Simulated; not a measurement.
# AgB (built on the sites of a database entry of InAg): cost and accuracy of phonon frequencies, part 3 of 3

Aim: how much do the phonons of AgB (built on the sites of a database entry of InAg) hang on the functional and the potentials, and what does each cost?

DFT PBEsol, scalar-relativistic, plane waves, PAW (the session's first sound run).

So far. Step 13 (Phonons at this level, cutoff 420 eV, level revPBE, PAW): The highest optical mode at the zone centre (no LO-TO term) is 149.0 cm⁻¹, -38.5 cm⁻¹ against the base run, at a volume +7.5 % from the base. Acoustic zeros apart, the lowest mode solved is imaginary, 160.4i cm⁻¹, so the energy falls along it. Step 14 (Relaxation at the next level, cutoff 250 eV, level …): The volume is 12.09 Å³/atom, +3.2 % against the base level.

The structure was built from a prototype and need not be the compound's stable phase.

## Step 15: Phonons at this level, cutoff 250 eV, level PBEsol, PAW, 250 eV

Phonons at this level's own cell.

File input.yaml:

```yaml
crystal:
  lattice:
    - [2.8913285509, 0.0, 0.0]
    - [0.0, 2.8913285509, 0.0]
    - [0.0, 0.0, 2.8913285509]
  atoms:
    - { symbol: B, position: [0.5, 0.5, 0.5] }
    - { symbol: Ag, position: [0.0, 0.0, 0.0] }
kpoints:
  mp_grid: { grid: [16, 16, 16] }
hamiltonian:
  xc: pbesol
scf:
  occupations: { method: methfessel_paxton, width: 0.2 }
output:
  eigenvalues: true
basis:
  ecutwfc: 250.0
phonons:
  method: dfpt
  qmesh: [2, 2, 2]
  temperatures: { t_max: 1000, t_step: 50 }
  qpath:
    path:
      - [[0.0, 0.0, 0.0], [0.0, 0.5, 0.0], [0.5, 0.5, 0.0], [0.0, 0.0, 0.0], [0.5, 0.5, 0.5], [0.0, 0.5, 0.0]]
      - [[0.5, 0.5, 0.5], [0.5, 0.5, 0.0]]
    npoints: 10
```

Run with:

```bash
dft run input.yaml --threads 4 --pin off --max-ram 14336MiB --backend cpu --events-out ev --progress --plain --runs-dir out
```

Numbers of over 12 decimals in the logs are rounded to 6 here.

The program printed:

```text
[...]
Crystal: 2 atoms, lattice volume = 24.171 Å³
Basis set: ecut = 250 eV, 203 PW (Γ), exchange–correlation on 30×30×30 points (8 copies of the dense FFT grid, shifted against one another)
Bands: 15, of which v1, the nominal top of the filled ones, is band 11 counted from 1 (10 counted from 0)
Symmetry: 48 space group operations
k-points: 165 of 4096
[...]
k-point 164: bands = [... 7 lower, 12.1324, 12.1324, 13.3654, 18.6113, 18.6113, 18.6113, 20.3205, 20.3205]
[...]
ASR residual: 3.716e-5 → 0.000e0 eV/Å²; symmetrization residual: 9.137e-7 eV/Å²
  ASR residual per site (eV/Å²): 3.72e-5 1.23e-5
  Γ frequencies (cm⁻¹): 0.00 0.00 0.00 209.81 209.81 209.81
--- Phonons (arbitrary-q DFPT): 4 irreducible q on the 2×2×2 mesh ---
[...]
interpolated dispersion: 62 rows × 6 modes
[...]
[key lines of the parts left out:]
SCF converged after 7 iterations
Free energy (F): -7670.808584 eV
Fermi energy:    16.028472 eV
```

It took 28 s on 4 threads of Arm Neoverse V1, shared host; peak memory 0.68 GiB.

The highest optical mode at the zone centre (no LO-TO term) is 209.8 cm⁻¹, +22.3 cm⁻¹ against the base run, at a volume +3.2 % from the base. Acoustic zeros apart, the lowest mode solved is imaginary, 114.1i cm⁻¹, so the energy falls along it.

## Step 16: The series together

Times are for 4 threads of Arm Neoverse V1, shared host. The series side by side:

```csv
no.,level,highest optical mode at the zone centre (no LO-TO term) (cm⁻¹),volume per atom (Å³),time,memory (GiB)
1,"PBEsol, PAW",187.5,11.71,49 s,0.92
2,"LDA, PAW",189.1,11.35,49 s,0.90
3,"PBE, PAW",157.5,12.30,50 s,0.93
4,"LDA, NC",188.4,11.37,2 min,2.2
5,"revPBE, PAW",149.0,12.58,51 s,0.94
6,"PBEsol, PAW, 250 eV",209.8,12.09,28 s,0.68
```

The runs together. The phonon density of states by wavenumber; read off at these points; values in 1/cm⁻¹/cell:

```csv
wavenumber (cm⁻¹),"PBEsol, PAW","LDA, PAW","PBE, PAW","LDA, NC","revPBE, PAW","PBEsol, PAW, 250 eV"
-142,3.0e-5,0.00133,0.00229,0.00122,0.00236,-
-128,0.0014,0.00201,0.00326,0.0019,0.00358,-
-108,0.00254,0.00289,0.00468,0.00277,0.00544,0.00131
-92,0.00338,0.00361,0.00608,0.0035,0.00743,0.00285
-78,0.00433,0.0043,0.00859,0.00418,0.0113,0.0041
-58,0.00573,0.00559,0.00889,0.00526,0.00998,0.00581
-42,0.00568,0.00498,0.00731,0.00501,0.00882,0.00532
-22,0.00353,0.00309,0.00505,0.00316,0.00688,0.00305
-8,0.00323,0.00299,0.00453,0.00298,0.00604,0.00286
8,0.00365,0.00336,0.00594,0.00335,0.0137,0.00305
28,0.00993,0.00787,0.0276,0.00802,0.0193,0.00562
42,0.0450,0.0265,0.0232,0.0287,0.0261,0.0118
58,0.0256,0.0292,0.0188,0.0284,0.0157,0.0278
62,0.0313,0.0231,0.0162,0.0230,0.0142,0.0454
78,0.0188,0.0213,0.0190,0.0214,0.0286,0.0316
92,0.0182,0.0163,0.0203,0.0164,0.0122,0.0184
98,0.0280,0.0191,0.0133,0.0193,0.00703,0.0162
108,0.0217,0.0256,0.00588,0.0256,0.0113,0.0200
128,0.00617,0.0063,0.00994,0.00633,0.00947,0.0145
142,0.00786,0.00767,0.0106,0.00763,0.0170,0.00683
158,0.00617,0.00563,0.0561,0.00553,0.0556,0.00827
178,0.0092,0.00754,0.0519,0.00739,0.0648,0.00765
192,0.0520,0.0383,0.0551,0.0372,0.00889,0.0109
212,0.0492,0.0378,0.00555,0.0374,-,0.0868
218,0.0519,0.0400,0.00264,0.0389,-,0.0653
228,0.0402,0.0469,-,0.0466,-,0.0539
242,0.0152,0.0314,-,0.0312,-,0.0454
262,0.00441,0.00819,-,0.00845,-,0.00286
278,0,0.00443,-,0.00464,-,-
```

The runs together, line Ag. Table of partial phonon density of states, Ag by wavenumber; read off at these points; values in 1/cm⁻¹/cell:

```csv
wavenumber (cm⁻¹),"PBEsol, PAW","LDA, PAW","PBE, PAW","LDA, NC","revPBE, PAW","PBEsol, PAW, 250 eV"
-140.0,3.6e-6,1.1e-4,1.6e-4,8.7e-5,1.3e-4,-
-120.0,1.9e-4,3.5e-4,5.8e-4,3.7e-4,5.9e-4,0
-100.0,6.0e-4,8.4e-4,0.00132,8.1e-4,0.00144,2.8e-4
-80.0,0.00124,0.00155,0.00252,0.00170,0.00402,0.00114
-60.0,0.00324,0.00229,0.00446,0.00229,0.00459,0.00251
-40.0,0.00345,0.00321,0.00481,0.00327,0.00536,0.00341
-20.0,0.00111,0.00258,0.00246,0.00219,0.00453,0.00176
0.0,4.5e-4,5.2e-4,0.00133,2.1e-4,0.00360,5.9e-4
20.0,0.00494,0.00328,0.0219,0.00297,0.0200,0.00167
22.8,0.00634,0.00432,0.0273,0.00411,0.0181,0.00249
40.0,0.0303,0.0188,0.0198,0.0200,0.0218,0.00824
45.0,0.0362,0.0313,0.0202,0.0318,0.0212,0.0102
50.6,0.0313,0.0375,0.0252,0.0368,0.0164,0.0138
60.0,0.0252,0.0248,0.0121,0.0246,0.0118,0.0292
80.0,0.0157,0.0158,0.0179,0.0163,0.0204,0.0214
100.0,0.0222,0.0193,0.00790,0.0197,0.00667,0.0144
103.3,0.0202,0.0215,0.00676,0.0216,0.00647,0.0134
120.0,0.00866,0.00803,0.00684,0.00821,0.00655,0.0168
140.0,0.00601,0.00530,0.00556,0.00523,0.00780,0.00541
160.0,0.00438,0.00388,0.0109,0.00377,0.0155,0.00543
180.0,0.00339,0.00464,0.0169,0.00448,0.0241,0.00356
200.0,0.00789,0.00641,0.0115,0.00642,1.8e-5,0.00482
220.0,0.0144,0.0102,2.5e-5,0.00994,-,0.0114
240.0,0.00336,0.00871,-,0.00871,-,0.0156
260.0,2.0e-4,9.1e-4,-,0.00100,-,1.9e-4
280.0,0,1.2e-4,-,1.4e-4,-,0
```

## Step 17: The ladder

All rungs together, with their cost.

Cost is the CPU time of the rung's last relaxation and its phonon run. Ladder, by row:

```csv
level,volume (Å³/atom),gap on mesh (eV),highest optical mode at Γ (cm⁻¹),"lowest solved mode, acoustic zeros apart (cm⁻¹)",highest frequency (cm⁻¹),zero-point energy (eV/cell),mean ε∞,core-minutes
"PBEsol, PAW",11.71,0,187.5,-141.7,274.4,–,–,3.3
"LDA, PAW",11.35,0,189.1,-159.5,295.5,–,–,3.4
"PBE, PAW",12.3,0,157.5,-165.3,220.5,–,–,3.6
"LDA, NC",11.37,0,188.4,-157.2,296.8,–,–,9.3
"revPBE, PAW",12.58,0,149,-160.4,197.9,–,–,3.6
"PBEsol, PAW, 250 eV",12.09,0,209.8,-114.1,265.1,–,–,2.5
```

## Step 18: What came out

```json
{
  "highest optical mode at the zone centre (no LO-TO term), PBEsol, PAW": "188 cm⁻¹",
  "highest optical mode at the zone centre (no LO-TO term), LDA, PAW": "189 cm⁻¹",
  "highest optical mode at the zone centre (no LO-TO term), PBE, PAW": "158 cm⁻¹",
  "highest optical mode at the zone centre (no LO-TO term), LDA, NC": "188 cm⁻¹",
  "highest optical mode at the zone centre (no LO-TO term), revPBE, PAW": "149 cm⁻¹",
  "highest optical mode at the zone centre (no LO-TO term), PBEsol, PAW, 250 eV": "210 cm⁻¹"
}
```

In words: Across the rungs the highest optical mode at the zone centre (no LO-TO term) spans 149 cm⁻¹ (revPBE, PAW) to 210 cm⁻¹ (PBEsol, PAW, 250 eV), a spread of 32.4 % of the base value, while the cell spans 11.35 (LDA, PAW) to 12.58 Å³/atom (revPBE, PAW). The structure has imaginary modes at every level. The phonon runs cost from 1.7 min (PBEsol, PAW, 250 eV) to 7.9 min (LDA, NC) of CPU time. With no gap, or one that is small against the smearing, the frequencies hang on the k mesh and the smearing, most of all near Kohn anomalies. The program warns that a cutoff lies under the one recommended for the potentials. A phonon run warned that its eigensolver left some bands unconverged in a pass. The starting cell was built on a prototype and not taken from a measurement, so the phase need not exist. These are harmonic frequencies at zero temperature: anharmonic shifts, linewidths and thermal expansion are left out.

[Logs are printed without paths, hosts, clocks, repeated set-up lines and the standing remarks that a program may print on its own settings, such as how far it seeks lower states.]

[Hosts, paths, dates, database ids (printed as entryN), source tags and the programs' standing remarks are cut or masked in the printed files.]
